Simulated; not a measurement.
Computed results, one entry a study.

### The stack of 2H-WS2 under 1T-CrSe2, shifted by a third of the diagonal under a gate

The cell holds 6 atoms: 2 S, 1 W, 2 Se and 1 Cr. Its edges and angles: a = 3.124 Å, b = 3.124 Å, c = 49.084 Å, α = 90.0°, β = 90.0°, γ = 120.0°. Regions: layer 1: 2H-WS2, 3 atoms (2 S and 1 W); layer 2: 1T-CrSe2, 3 atoms (2 Se and 1 Cr). Vacuum lies along c.

```xyz
6
Lattice="3.1244 0.0000 0.0000 -1.5622 2.7058 0.0000 0.0000 0.0000 49.0836" Properties=species:S:1:pos:R:3
S     0.0000    1.8039   19.9000
W     0.0000    0.0000   21.4606
S     0.0000    1.8039   23.0248
Se    0.0000    0.0000   26.0464
Cr    0.0000    1.8039   27.6162
Se    1.5622    0.9019   29.1836
```

```yaml
method: plane-wave DFT, LDA, built-in PAW (and 2 further levels or steps)
program: unnamed code
settings_of_one_run: cutoff 420 eV, 54×54×1 k-mesh, Fermi-Dirac occupations, smearing width 0.02585 eV, 2 layers, stack of 2H-WS2 under 1T-CrSe2, shifted by a third of the diagonal, gates one, above, added electrons 0, PAW set soft 2, distance from the layer to a gate 4.5 Å
cost: 10 runs, 61 min in all on 4 threads of Arm Neoverse V1, shared host (the runs of this entry)
notes: The program’s warnings: xc potential rough in thin density. The first relaxation ran with spin and lost its moment, and the later runs have none; other magnetic states were not tried. Spin-orbit coupling is left out, which matters for the bands of elements this heavy.
gap_with_uncharged_gates: none
gate_voltage_at_10x1e13_holes_per_cm2: -6.28 V
gate_voltage_at_10x1e13_electrons_per_cm2: +5.95 V
total_capacitance_near_6p5x1e13_holes_per_cm2: 2.53 µF/cm²
```

Putting 10×10¹³ holes per cm² on the layer takes -6.28 V on the gate; how far the Fermi level moves against the bands is taken for single layers without spin and with an even electron count alone. Plates 4.5 Å apart would give 1.97 µF/cm² in vacuum; the computed total runs from 2.5 to 2.72 µF/cm². A value over that of the plates means that the screening charge has its centre outside the outer atoms; a low density of states works the other way.

[Logs are printed without paths, hosts, clocks, repeated set-up lines and the standing remarks that a program may print on its own settings, such as how far it seeks lower states.]

[Hosts, paths, dates, database ids (printed as entryN), source tags and the programs' standing remarks are cut or masked in the printed files.]

[Maps of the electrostatic potential energy from the program leave out the sawtooth potential of an applied field or a dipole correction, so their vacuum need not be flat; planar profiles and work functions include it.]
